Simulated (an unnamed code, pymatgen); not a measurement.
**CdCu2Si2: calculated diffraction lines**

```cif
data_sample
_cell_length_a 3.87018
_cell_length_b 3.87018
_cell_length_c 10.17659
_cell_angle_alpha 90.0000
_cell_angle_beta 90.0000
_cell_angle_gamma 90.0000
_space_group_name_H-M_alt 'I4/mmm'
_space_group_IT_number 139
loop_
_space_group_symop_operation_xyz
  'x,y,z'
  '-x,-y,-z'
  '-y,x,z'
  'y,-x,-z'
  '-x,-y,z'
  'x,y,-z'
  'y,-x,z'
  '-y,x,-z'
  'x,-y,-z'
  '-x,y,z'
  '-y,-x,-z'
  'y,x,z'
  '-x,y,-z'
  'x,-y,z'
  'y,x,-z'
  '-y,-x,z'
  'x+1/2,y+1/2,z+1/2'
  '-x+1/2,-y+1/2,-z+1/2'
  '-y+1/2,x+1/2,z+1/2'
  'y+1/2,-x+1/2,-z+1/2'
  '-x+1/2,-y+1/2,z+1/2'
  'x+1/2,y+1/2,-z+1/2'
  'y+1/2,-x+1/2,z+1/2'
  '-y+1/2,x+1/2,-z+1/2'
  'x+1/2,-y+1/2,-z+1/2'
  '-x+1/2,y+1/2,z+1/2'
  '-y+1/2,-x+1/2,-z+1/2'
  'y+1/2,x+1/2,z+1/2'
  '-x+1/2,y+1/2,-z+1/2'
  'x+1/2,-y+1/2,z+1/2'
  'y+1/2,x+1/2,-z+1/2'
  '-y+1/2,-x+1/2,z+1/2'
loop_
_atom_site_label
_atom_site_type_symbol
_atom_site_fract_x
_atom_site_fract_y
_atom_site_fract_z
_atom_site_occupancy
  Cd1 Cd 0.000000 0.000000 0.000000 1
  Cu1 Cu 0.500000 0.000000 0.250000 1
  Si1 Si 0.500000 0.500000 0.11395 1
```

The structure is made up (other elements in a known structure type) and was relaxed with DFT (PBEsol) in that symmetry; it need not be stable.

Q: Which lines appear with Co Kα1 X-rays, λ = 1.78896 Å between 0° and 80°, and how strong are they (lines of intensity 1 or more; isotropic B of 0.81 Å² (Cd), 0.94 Å² (Cu) and 0.82 Å² (Si))?

| 2θ (°) | d (Å) | I | hkl |
| --- | --- | --- | --- |
| 28.632 | 3.6174 | 22.9 | 101 |
| 38.156 | 2.7366 | 1.3 | 110 |
| 41.053 | 2.5510 | 37.4 | 103 |
| 41.168 | 2.5441 | 17.1 | 004 |
| 43.570 | 2.4102 | 100.0 | 112 |
| 55.064 | 1.9351 | 33.6 | 200 |
| 57.377 | 1.8633 | 3.6 | 114 |
| 59.544 | 1.8014 | 15.1 | 105 |
| 63.232 | 1.7063 | 4.7 | 211 |
| 70.927 | 1.5417 | 13.2 | 213 |
| 71.008 | 1.5402 | 11.7 | 204 |
| 76.698 | 1.4417 | 12.3 | 116 |

The strongest lines are 112 at 43.57°, 103 at 41.05° and 200 at 55.06°. These are simulated lines (pymatgen; kinematic powder X-ray diffraction, neutral independent atoms without anomalous dispersion, Lorentz-polarisation factor of an unpolarised beam without monochromator).

Intensity goes as |F|² × multiplicity × Lorentz-polarisation factor, with F = Σ f exp(−B s²) × Σ exp 2πi(hx + ky + lz) over the elements, s = sin θ/λ (f in electrons):

| hkl | s (Å⁻¹) | Cd: f·T × phase sum | Cu: f·T × phase sum | Si: f·T × phase sum | abs F | m | LP | I |
| --- | --- | --- | --- | --- | --- | --- | --- | --- |
| 112 | 0.207 | 37.19 × (2.00) | 22.35 × (4.00) | 9.21 × (0.55) | 168.9 | 8 | 11.9 | 100.0 |
| 110 | 0.183 | 38.92 × (2.00) | 23.45 × (-4.00) | 9.76 × (4.00) | 23.1 | 4 | 16.0 | 1.3 |
| 103 | 0.196 | 37.99 × (2.00) | 22.86 × (0.00) | 9.46 × (2.18) | 96.6 | 8 | 13.6 | 37.4 |

For 112, |F| is 84 % of what all atoms in phase would give; for 110 it is 11 %.

Give the powder pattern for Cu Kα1 X-rays, λ = 1.54056 Å, 2θ from 0° to 80° (lines of intensity 0.1 or more; no thermal factor).

```
2θ (°)   d (Å)      I  hkl
17.414  5.0883    0.6  002
24.589  3.6174   21.3  101
32.696  2.7366    1.2  110
35.150  2.5510   36.7  103
35.248  2.5441   16.9  004
37.277  2.4102  100.0  112
46.914  1.9351   35.6  200
48.836  1.8633    3.9  114
50.412  1.8087    0.1  202
50.631  1.8014   16.2  105
53.671  1.7063    5.1  211
54.020  1.6961    0.2  006
59.951  1.5417   14.7  213
60.016  1.5402   13.2  204
64.593  1.4417   14.1  116
68.519  1.3683   10.8  220
68.942  1.3609    2.1  107
71.493  1.3185   11.2  215
74.007  1.2798    0.9  301
74.300  1.2755    0.3  206
74.534  1.2721    3.9  008
78.010  1.2239    0.3  310
79.406  1.2058    3.2  303
79.463  1.2051    5.5  224
```

The strongest lines are 112 at 37.28°, 103 at 35.15° and 200 at 46.91°. Calculated with pymatgen: kinematic powder X-ray diffraction, neutral independent atoms without anomalous dispersion, Lorentz-polarisation factor of an unpolarised beam without monochromator.

Wall times of the underlying runs (CdCu2Si2), all on 4 threads of Arm Neoverse V1, shared host:

| program | run | level | atoms | k-mesh | cutoff | runs | wall time |
| --- | --- | --- | --- | --- | --- | --- | --- |
| pymatgen | X-ray powder pattern | – | – | – | – | 2 | 1.5 to 1.6 s each |
| unnamed code | cell relaxation | PBEsol, spin-polarised | 5 | 10×10×10 | 420 eV | 1 | 94 s |

[Logs are printed without paths, hosts, clocks, repeated set-up lines and the standing remarks that a program may print on its own settings, such as how far it seeks lower states.]

[A formula made up here can match a known compound.]
